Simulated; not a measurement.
## Ga2Se3 (alpha (ferroelectric) quintuple layer): the gap up the ladder of methods

Wanted: a ladder of band gaps for Ga2Se3 (alpha (ferroelectric) quintuple layer), from density functionals to G0W0.

Program: an electronic-structure code. Level of theory: density functionals, hybrids and G0W0, plane waves, PAW. Results are calculated unless marked as measured.

## 1. Starting point

The cell holds 5 atoms: 3 Se and 2 Ga. Its edges and angles: a = 3.842 Å, b = 3.842 Å, c = 35.900 Å, α = 90.0°, β = 90.0°, γ = 120.0°. Vacuum lies along c.

The structure was relaxed with PBE. The runs that relaxed it are not among those shown. The Coulomb interaction is cut off across the vacuum.

The logs state that the PAW files were generated under PBE.

## 2. PBE on the 6×6×1 mesh

Levels along a band path and on the mesh show where this functional puts the band edges.

This step: DFT, PBE, plane waves, PAW; PAW set soft_1.

Input file input.yaml:

```yaml
crystal:
  lattice:
    - [3.8423570834, 0.0, 0.0]
    - [-1.9211785417, 3.3275788446, 0.0]
    - [0.0, 0.0, 35.9]
  atoms:
    - { symbol: Se, position: [0.0, 0.0, 0.5884270315] }
    - { symbol: Ga, position: [0.3333333333, 0.6666666667, 0.556571838] }
    - { symbol: Se, position: [0.3333333333, 0.6666666667, 0.4908311595] }
    - { symbol: Ga, position: [0.6666666667, 0.3333333333, 0.4462090722] }
    - { symbol: Se, position: [0.0, 0.0, 0.4115729685] }
  periodic: [true, true, false]
kpoints:
  mp_grid: { grid: [6, 6, 1] }
  band_path:
    path:
      - [0, 0, 0]
      - [0.5, 0, 0]
      - [0.3333333333333, 0.3333333333333, 0]
      - [0, 0, 0]
    npoints: 10
hamiltonian:
  xc: pbe
  pseudopotentials: { kind: paw, paw: { folder: soft_1 } }
scf:
  occupations: { method: fermi_dirac, width: 0.02 }
  n_extra_bands: 5
output:
  eigenvalues: true
  write_density: true
  write_potential: true
  elf: true
  volumetric_format: npy
```

Launch:

```
dft run input.yaml --threads 4 --pin off --max-ram 17510MiB --backend cpu --events-out ev --progress --plain --runs-dir out
```

Numbers of over 12 decimals in the logs are rounded to 6 here.

What it wrote:

```text
scf.n_extra_bands = 5 over 37 filled bands (N_el = 74.0): the run solves 42 bands
Engine: dft, aarch64-unknown-linux-gnu
Pseudopotentials: kind: paw
Pseudopotential: Se, paw, valence charge 16, recommended cutoff 420 eV (normal), soft_1/Se.paw
Pseudopotential: Ga, paw, valence charge 13, recommended cutoff 420 eV (normal), soft_1/Ga.paw
Functional definition: PBE
  parameter kappa = 0.804
  parameter beta = 0.066725
  exchange = pbe_x(kappa = kappa, mu = beta*pi^2/3)
  correlation = pbe_c(beta = beta)
Crystal: 5 atoms, lattice volume = 459.008 Å³
Basis set: ecut = 420 eV, 8927 PW (Γ)
Bands: 42, of which v1, the nominal top of the filled ones, is band 37 counted from 1 (36 counted from 0)
Symmetry: 6 space group operations
Space group: P3m1 (ITA 156), of the structure as read, at distance tolerance 7.7e-5 Å
k-points: 7 of 36 (time reversal used)
Non-local potential: Se, projectors of the file, l = 0: 2, l = 1: 2, l = 2: 3, l = 3: 1
Non-local potential: Ga, projectors of the file, l = 0: 2, l = 1: 2, l = 2: 3, l = 3: 1
PAW form: soft (Blöchl's): semilocal exchange-correlation on the pseudo side does not see the compensation charge
PAW one-centre angular grid: Se, 590 points (default); XC on 64 Gauss nodes
PAW one-centre angular grid: Ga, 590 points (default); XC on 64 Gauss nodes
Initial density: superposition of atomic densities (neutral atoms: chi_scale 0, normalization atom)
Initial wavefunctions: pseudopotential atomic-orbital guess
Functional: x = pbe(κ = 0.804, μ = 0.219515), c = pbe(β = 0.066725)
SCF iter   1: F=—  HF=-23976.320373 eV  |F-HF|=—  |Δ(HF+E_count)|=         —  Δρ=1.92e-2  dr2=2.29e0  ethr=3.10e-3  ⟨swp⟩=11.7  Hψ=1463  notcnv=0
preconditioner: auto → Resta (q_TF=auto, 2.013 Å⁻¹)  ε∞=1.8  [insulator: Δε(μ)=1.601 eV  Ē_g=12.864 eV  σ=0.020 eV  W_gap=1.00  n_scr=64 (ndim 8)  ℏωp=11.5 eV  f_vac=0.722  D(μ)=0.00/eV (n_scr^D=0)  ε∞_Penn≈1.8  vacuum switching on, ρ_ref=1.2e-2 e/Å³]
SCF iter   2: F=—  HF=-23976.127644 eV  |F-HF|=—  |Δ(HF+E_count)|=   1.93e-1  Δρ=1.08e-2  dr2=4.88e0  ethr=3.10e-3  ⟨swp⟩=5.0  Hψ=608  notcnv=0  defer=7
preconditioner: auto → LDOS  [insulator: Δε(μ)=0.368 eV  Ē_g=12.993 eV  σ=0.020 eV  W_gap=0.73  n_scr=64 (ndim 8)  ℏωp=11.5 eV  f_vac=0.724  D(μ)=2.29/eV (n_scr^D=10)  ε∞_Penn≈1.8  β→1.0]
SCF iter   3: F=—  HF=-23975.900933 eV  |F-HF|=—  |Δ(HF+E_count)|=   2.27e-1  Δρ=5.30e-3  dr2=4.29e-1  ethr=3.10e-3  ⟨swp⟩=3.4  Hψ=419  notcnv=0  defer=5
SCF iter   4: F=—  HF=-23976.106222 eV  |F-HF|=—  |Δ(HF+E_count)|=   2.05e-1  Δρ=6.21e-3  dr2=1.56e0  ethr=5.80e-4  ⟨swp⟩=5.1  Hψ=648  notcnv=0  defer=7  recentre
SCF iter   5: F=—  HF=-23975.843895 eV  |F-HF|=—  |Δ(HF+E_count)|=   2.62e-1  Δρ=1.37e-3  dr2=8.52e-3  ethr=5.80e-4  ⟨swp⟩=4.7  Hψ=522  notcnv=0  defer=6
SCF iter   6: F=—  HF=-23975.845674 eV  |F-HF|=—  |Δ(HF+E_count)|=   1.78e-3  Δρ=3.99e-4  dr2=8.94e-4  ethr=1.15e-5  ⟨swp⟩=3.4  Hψ=726  notcnv=0  defer=6
SCF iter   7: F=—  HF=-23975.845714 eV  |F-HF|=—  |Δ(HF+E_count)|=   3.92e-5  Δρ=1.65e-4  dr2=2.34e-4  ethr=1.21e-6  ⟨swp⟩=2.9  Hψ=532  notcnv=0  defer=6
SCF iter   8: F=—  HF=-23975.845718 eV  |F-HF|=—  |Δ(HF+E_count)|=   3.98e-6  Δρ=7.20e-5  dr2=2.11e-5  ethr=3.16e-7  ⟨swp⟩=2.9  Hψ=425  notcnv=0  defer=6
SCF iter   9: F=—  HF=-23975.845759 eV  |F-HF|=—  |Δ(HF+E_count)|=   4.19e-5  Δρ=2.25e-5  dr2=7.55e-6  ethr=2.85e-8  ⟨swp⟩=2.9  Hψ=525  notcnv=0  defer=6
SCF iter  10: F=—  HF=-23975.845761 eV  |F-HF|=—  |Δ(HF+E_count)|=   1.57e-6  Δρ=6.09e-6  dr2=1.36e-7  ethr=1.02e-8  ⟨swp⟩=2.1  Hψ=360  notcnv=0  defer=6
SCF iter  11: F=-23975.845761 eV  HF=-23975.845761 eV  |F-HF|=5.39e-9  |Δ(HF+E_count)|=   2.37e-7  Δρ=2.15e-6  dr2=3.34e-8  ethr=1.35e-10  ⟨swp⟩=13.9  Hψ=1124  notcnv=0
SCF 1 converged in 11 iterations: F = -23975.845761 eV  dr2 = 3.34e-8
[...]
NSCF: frozen V_eff on 31 k-points
WARN: The output density's exchange-correlation potential varies sharply where the density is thin. Do not read a vacuum level from v_tot or v_xc, or from such a field of the output density. On a cell that repeats whose density bears no net charge and no dipole along the vacuum's axis use v_es (v_loc + v_h of the components); under efield.dipole_correction with no amplitude use v_es + v_field, which holds any externa [...]
SCF converged after 11 iterations
Free energy (F): -23975.845761 eV
Harris-Foulkes:  -23975.845761 eV  (|F-HF|=5.39e-9)
Internal energy: -23975.845761 eV  (E = F + TS)
E sigma→0 (E₀):  -23975.845761 eV
Fermi energy:    -5.012591 eV
--- Per-component energies (eV) ---
  E_band       = -2242.839964
  E_kinetic    = 553.197894
  E_local      = -250097.386482  (includes V_loc(G=0)·N_el)
  E_nonlocal   = -1247.139377
  E_hartree    = 125156.664076
  E_xc         = -379.957443
  E_vxc        = -380.487300  (∫ρ·V_xc dr)
  E_paw        = -10376.601334  (= ΣΔE_a)
  E_vpaw       = -1384.346124  (= ΣTr[D̂ρ^β])
  E_aug_tail   = -0.001574  (compensation charges beyond the density's cutoff)
  E_ewald      = 112415.378479
  E_smearing   = -0.000000  (= −TS)
  E_closure    = -0.000000  (closes the sum)
  Σ components = -23975.845761   (vs F -23975.845761, Δ=0.00e0)
--- Band table (eV; the first three rows and the last of 7) ---
  k-point 0: bands = [... 33 lower, -5.8686, -5.8686, -5.6900, -5.6900, -4.5662, -3.6263, -1.8247, -1.0554, ... 1 higher]
  k-point 1: bands = [... 33 lower, -6.7563, -6.5628, -6.3238, -5.4948, -3.6055, -2.8914, -1.7572 (-1.7572°), -0.9953, ... 1 higher]
  k-point 2: bands = [... 33 lower, -7.3995, -7.2830, -6.5114, -5.6491, -4.0238, -3.4620, -2.2191, -0.7684, ... 1 higher]
  k-point 6: bands = [... 33 lower, -8.1704, -7.8362, -7.4480, -5.9522, -3.4822, -2.9813, -1.3246, -0.4394, ... 1 higher]
  ° read free of the cell's end (the report's vacuum.weakly_bound_levels)
```

Wall time 11 s (4 threads of Arm Neoverse V1, shared host); peak memory 0.92 GiB.

This step gave:

| Property | Result |
| --- | --- |
| filled bands | 37 |
| gap | 0.9283 eV |
| valence top at | k = (0.150, 0.000, 0.000) |
| conduction bottom at | Γ |
| least direct gap | 1.124 eV |
| cell height | 35.90 Å |
| thickness between outer atoms | 6.349 Å |
| ionisation potential (top face) | 4.951 eV |
| electron affinity (top face) | 4.023 eV |

Over mesh and path the gap is 0.928 eV, from k = (0.150, 0.000, 0.000) to k = Γ. The least direct gap found is 1.124 eV, at k = Γ. The program's warnings for this run: xc potential rough in thin density.

## 3. PBE+SOC on the 9×9×1 mesh

This run has two-component orbitals with spin-orbit coupling.

This step: DFT, PBE with spin-orbit coupling, plane waves, PAW; PAW set soft_1.

Changes to input.yaml since step 2:

```diff
@@ -13,3 +13,3 @@
 kpoints:
-  mp_grid: { grid: [6, 6, 1] }
+  mp_grid: { grid: [9, 9, 1] }
   band_path:
@@ -23,11 +23,10 @@
   xc: pbe
-  pseudopotentials: { kind: paw, paw: { folder: soft_1 } }
+  pseudopotentials: { kind: paw_fr, paw: { folder: soft_1 } }
 scf:
   occupations: { method: fermi_dirac, width: 0.02 }
-  n_extra_bands: 5
+  n_extra_bands: 10
+magnetization:
+  noncollinear: true
+  spin_orbit: true
 output:
   eigenvalues: true
-  write_density: true
-  write_potential: true
-  elf: true
-  volumetric_format: npy
```

What it wrote:

```text
[...]
non-collinear run that drives no moment, with spin-orbit: no starting moment large enough to seed its density (crystal.atoms[].spin), no starting occupations that ask for one, no magnetisation constraint and no magnetic field, so the semilocal B_xc is pinned to zero
Crystal: 5 atoms, lattice volume = 459.008 Å³
Basis set: ecut = 420 eV, 8927 PW (Γ)
Bands: 84, of which v1, the nominal top of the filled ones, is band 74 counted from 1 (73 counted from 0)
Symmetry: 6 space group operations + 6 with time reversal
[...]
k-points: 12 of 81 (time reversal used)
Projection manifold: j_resolved (fully-relativistic pseudo-atomic orbitals)
[...]
iter 1 solved again at ethr=3.08e-3 eV; its pass at ethr=3.10e-3 eV (dr2=2.28e0 eV) is discarded
[...]
site 1: m = (+0.0000, +0.0000, +0.0000) μB, |m| = 0.0000 μB  (R = 0.97 Å)
  site 2: m = (+0.0000, +0.0000, +0.0000) μB, |m| = 0.0000 μB  (R = 0.97 Å)
  site 3: m = (+0.0000, +0.0000, +0.0000) μB, |m| = 0.0000 μB  (R = 1.05 Å)
  site 4: m = (+0.0000, +0.0000, +0.0000) μB, |m| = 0.0000 μB  (R = 1.05 Å)
Free energy (F): -23976.514549 eV
[...]
Internal energy: -23976.514549 eV  (E = F + TS)
E sigma→0 (E₀):  -23976.514549 eV
Fermi energy:    -5.014042 eV
[...]
--- Band table (eV; the first three rows and the last of 12) ---
  k-point 0: bands = [... 70 lower, -5.7382, -5.7382, -5.5611, -5.5611, -4.5641, -4.5641, -3.6269, -3.6269, ... 6 higher]
  k-point 1: bands = [... 70 lower, -6.0214, -6.0014, -5.5093, -5.5044, -3.9237, -3.8866, -3.0679, -3.0217, ... 6 higher]
  k-point 2: bands = [... 70 lower, -6.5002, -6.3865, -5.5291, -5.5215, -3.6225, -3.6052, -3.0134, -2.9714, ... 6 higher]
  k-point 11: bands = [... 70 lower, -7.5126, -7.3882, -5.9967, -5.9215, -3.5013, -3.4754, -3.0364, -2.9351, ... 6 higher]
  ° read free of the cell's end (the report's vacuum.weakly_bound_levels)
[key lines of the parts left out:]
SCF converged after 11 iterations
Magnetization: |M| = 0.0000 μB,  M = (+0.0000, +0.0000, +0.0000) μB
```

It took 2.1 min on 4 threads; peak memory 3 GiB; 8.2 min of CPU time.

This step gave:

- filled bands: 74
- gap: 0.9246 eV
- valence top at: k = (0.150, 0.000, 0.000)
- conduction bottom at: Γ
- least direct gap: 0.9970 eV
- cell height: 35.90 Å
- thickness between outer atoms: 6.349 Å
- ionisation potential (top face): 4.946 eV
- electron affinity (top face): 4.021 eV

Over mesh and path the gap is 0.925 eV, from k = (0.150, 0.000, 0.000) to k = Γ. The least direct gap found is 0.997 eV, at k = Γ. On the 9×9×1 mesh alone the same run gives 0.940 eV, so that mesh misses an edge of PBE+SOC: 0.940 − 0.925 = +0.015 eV. PBE+SOC against PBE: 0.925 − 0.928 = −0.003 eV. The runs also differ in mesh (6×6×1 and 9×9×1), so how much of this comes from spin-orbit coupling alone is not known.

## 4. HSE06 on the 3×3×1 mesh

HSE06 mixes in a quarter of exact exchange at short range.

This step: DFT, HSE06, plane waves, PAW; PAW set soft_1.

Input file input.yaml:

```yaml
crystal:
  lattice:
    - [3.8423570834, 0.0, 0.0]
    - [-1.9211785417, 3.3275788446, 0.0]
    - [0.0, 0.0, 35.9]
  atoms:
    - { symbol: Se, position: [0.0, 0.0, 0.5884270315] }
    - { symbol: Ga, position: [0.3333333333, 0.6666666667, 0.556571838] }
    - { symbol: Se, position: [0.3333333333, 0.6666666667, 0.4908311595] }
    - { symbol: Ga, position: [0.6666666667, 0.3333333333, 0.4462090722] }
    - { symbol: Se, position: [0.0, 0.0, 0.4115729685] }
  periodic: [true, true, false]
kpoints:
  mp_grid: { grid: [3, 3, 1] }
  band_path:
    path:
      - [0.0, 0.0, 0.0]
      - [0.5, 0.0, 0.0]
      - [0.3333333333, 0.3333333333, 0.0]
      - [0.15, 0.0, 0.0]
    npoints: 1
hamiltonian:
  xc: hse06
  pseudopotentials: { kind: paw, paw: { folder: soft_1 } }
scf:
  occupations: { method: fixed }
  n_extra_bands: 5
  convergence: { dr2_threshold: 1.0e-10 }
output:
  eigenvalues: true
  write_density: true
  write_potential: true
  elf: true
  volumetric_format: npy
```

What it wrote:

```text
[...]
exact exchange: scf.exx.singularity resolves to wigner_seitz, which cuts the screened interaction at the faces of the exchange supercell's Wigner-Seitz cell, so that each pair interacts once, at the shortest of its separations (the periodic images that this leaves out come, for a point-like exchange hole, to about 0.001 eV on a filled level). The cut falls within the interaction's reach, and what an exchange supercel [...]
[...]
Internal energy: -23980.923711 eV  (E = F + TS)
E sigma→0 (E₀):  -23980.923711 eV
Fermi energy:    -6.174173 eV
[...]
--- Band table (eV) ---
  k-point 0: bands = [... 33 lower, -6.3955, -6.3955, -6.2475, -6.2475, -4.2176, -3.1709, -1.4319, -0.8914, ... 1 higher]
  k-point 1: bands = [... 33 lower, -8.0404, -7.9519, -7.0474, -6.1742, -3.7277, -3.0981, -1.8996, -0.3659, ... 1 higher]
  k-point 2: bands = [... 33 lower, -8.9071, -8.5608, -8.0205, -6.4714, -3.2002, -2.5791, -0.9137, -0.0206, ... 1 higher]
  the weakly bound empty levels are not read free of the cell's end (exact_exchange)
[key lines of the parts left out:]
Free energy (F): -23980.923711 eV
```

Run time: 90 s. Hardware: 4 threads; peak memory 3.1 GiB.

Numbers from this step:

- gap: 1.792 eV
- valence top at: k = (0.150, 0.000, 0.000)
- conduction bottom at: Γ
- least direct gap: 2.030 eV
- ionisation potential (top face): 5.403 eV
- electron affinity (top face): 3.611 eV
- exact-exchange fraction: 0.25

Over mesh and listed points the gap is 1.792 eV, from k = (0.150, 0.000, 0.000) to k = Γ. The least direct gap found is 2.030 eV, at k = Γ. On the 3×3×1 mesh alone the same run gives 1.957 eV, so that mesh misses an edge of HSE06: 1.957 − 1.792 = +0.165 eV. HSE06 against PBE: 1.792 − 0.928 = +0.864 eV. The runs also differ in mesh (6×6×1 and 3×3×1), so how much of this comes from the functional alone is not known. The program's warnings for this run: metallic iterate; xc potential rough in thin density.

## 5. PBE0 on the 3×3×1 mesh

PBE0 mixes in a quarter of exact exchange at all distances.

This step: DFT, PBE0, plane waves, PAW; PAW set soft_1.

Changes to input.yaml since step 4:

```diff
@@ -22,3 +22,3 @@
 hamiltonian:
-  xc: hse06
+  xc: pbe0
   pseudopotentials: { kind: paw, paw: { folder: soft_1 } }
@@ -27,3 +27,2 @@
   n_extra_bands: 5
-  convergence: { dr2_threshold: 1.0e-10 }
 output:
```

What it wrote:

```text
[...]
Crystal: 5 atoms, lattice volume = 459.008 Å³
Basis set: ecut = 420 eV, 8927 PW (Γ)
Bands: 42, of which v1, the nominal top of the filled ones, is band 37 counted from 1 (36 counted from 0)
Symmetry: 6 space group operations
[...]
k-points: 3 of 9 (time reversal used)
[...]
Internal energy: -23980.794028 eV  (E = F + TS)
E sigma→0 (E₀):  -23980.794028 eV
Fermi energy:    -6.534697 eV
[...]
--- Band table (eV) ---
  k-point 0: bands = [... 33 lower, -6.7639, -6.7639, -6.6091, -6.6091, -3.8895, -2.8257, -1.0892, -0.6898, ... 1 higher]
  k-point 1: bands = [... 33 lower, -8.4110, -8.3332, -7.4110, -6.5347, -3.3906, -2.7470, -1.5521, -0.0167, ... 1 higher]
  k-point 2: bands = [... 33 lower, -9.2960, -8.9510, -8.3815, -6.8329, -2.8566, -2.2312, -0.5478, 0.3377, ... 1 higher]
  the weakly bound empty levels are not read free of the cell's end (exact_exchange)
[key lines of the parts left out:]
Free energy (F): -23980.794028 eV
```

The job ended after 88 s (4 threads; peak memory 3.1 GiB).

This step gave:

```yaml
gap: 2.462 eV
valence_top_at: k = (0.150, 0.000, 0.000)
conduction_bottom_at: Γ
least_direct_gap: 2.720 eV
ionisation_potential_top_face: 5.737 eV
electron_affinity_top_face: 3.275 eV
exact_exchange_fraction: 0.25
```

Over mesh and listed points the gap is 2.462 eV, from k = (0.150, 0.000, 0.000) to k = Γ. The least direct gap found is 2.720 eV, at k = Γ. On the 3×3×1 mesh alone the same run gives 2.645 eV, so that mesh misses an edge of PBE0: 2.645 − 2.462 = +0.183 eV. PBE0 against HSE06: 2.462 − 1.792 = +0.670 eV, with the same mesh, files and cutoff, and both edges at the same k points. The program's warnings for this run: metallic iterate; xc potential rough in thin density.

## 6. G0W0@PBE, 6×6×1 mesh, 546 empty bands, screening to 65 eV, PAW set soft_1 files

G0W0 replaces the xc potential by a self-energy built once from the orbitals of the start. Levels are corrected in the window of bands that the input names, at points of the mesh.

This step: G0W0 on PBE, plane waves, PAW; PAW set soft_1.

Input file input.yaml:

```yaml
crystal:
  lattice:
    - [3.8423570834, 0.0, 0.0]
    - [-1.9211785417, 3.3275788446, 0.0]
    - [0.0, 0.0, 35.9]
  atoms:
    - { symbol: Se, position: [0.0, 0.0, 0.5884270315] }
    - { symbol: Ga, position: [0.3333333333, 0.6666666667, 0.556571838] }
    - { symbol: Se, position: [0.3333333333, 0.6666666667, 0.4908311595] }
    - { symbol: Ga, position: [0.6666666667, 0.3333333333, 0.4462090722] }
    - { symbol: Se, position: [0.0, 0.0, 0.4115729685] }
  periodic: [true, true, false]
kpoints:
  mp_grid: { grid: [6, 6, 1] }
hamiltonian:
  xc: pbe
  pseudopotentials: { kind: paw, paw: { folder: soft_1 } }
scf:
  occupations: { method: fixed }
  convergence: { dr2_threshold: 1.0e-10 }
gw:
  n_empty_bands: 546
  ecut_chi: 65.0
  qp_bands: [v2, c2]
  qp_kpoints: band_edges
  screening: { model: contour_deformation }
```

What it wrote:

```text
[...]
Crystal: 5 atoms, lattice volume = 459.008 Å³
Basis set: ecut = 420 eV, 8927 PW (Γ)
Bands: 45, of which v1, the nominal top of the filled ones, is band 37 counted from 1 (36 counted from 0)
Symmetry: 6 space group operations
[...]
k-points: 7 of 36 (time reversal used)
[...]
1    39     -2.8913   -10.3166    -3.4802   -14.4338  0.7413    -2.2349    -2.2543  root
[...]
6    36     -7.4479   -17.0858     2.1122   -14.4827  0.6952    -7.9480    -7.9388  root
     6    37     -5.9521   -17.0388     2.0437   -14.4837  0.7122    -6.4755    -6.4635  root
     6    38     -3.4821    -9.1746    -3.2595   -12.9154  0.7484    -2.9924    -3.0009  root
     6    39     -2.9813   -10.4114    -3.5045   -14.6069  0.7403    -2.2692    -2.2904  root
[key lines of the parts left out:]
SCF converged after 15 iterations
Free energy (F): -23975.845761 eV
Fermi energy:    -5.494695 eV
```

Wall time 11 min (4 threads); peak memory 6.9 GiB; 44 min of CPU time.

Numbers from this step:

* bands summed: 583
* plane waves in the screening matrix: 581
* G0W0 gap over the corrected points: 1.983 eV
* k of the valence top: 0, 0.1667, 0
* k of the conduction bottom: 0, 0, 0
* starting gap on the mesh: 0.9285 eV
* Z at the valence top: 0.7287
* Z at the conduction bottom: 0.7603
* least direct G0W0 gap over the corrected points: 2.200 eV

Over 5 of 7 irreducible mesh points the G0W0 gap is 1.983 eV, from k = (0.000, 0.167, 0.000) to k = Γ. The PBE gap of this run on the mesh is 0.929 eV. The two states that bound the G0W0 gap lie that far apart at the start, so the correction of the gap is 1.983 − 0.929 = +1.054 eV.

[end of part 1 of 2]

[Paths, hosts, dates, memory and timing lines, banners, echoed tables and standing remarks are left out of the program output.]

[Logs are printed without paths, hosts, clocks, repeated set-up lines and the standing remarks that a program may print on its own settings, such as how far it seeks lower states.]

[Runs of the session that timed out or met a known fault of the program may be left out.]

[Cells called generated may have been cut or substituted from an entry of the Crystallography Open Database or the Materials Project.]

[Hosts, paths, dates, database ids (printed as entryN), source tags and the programs' standing remarks are cut or masked in the printed files.]
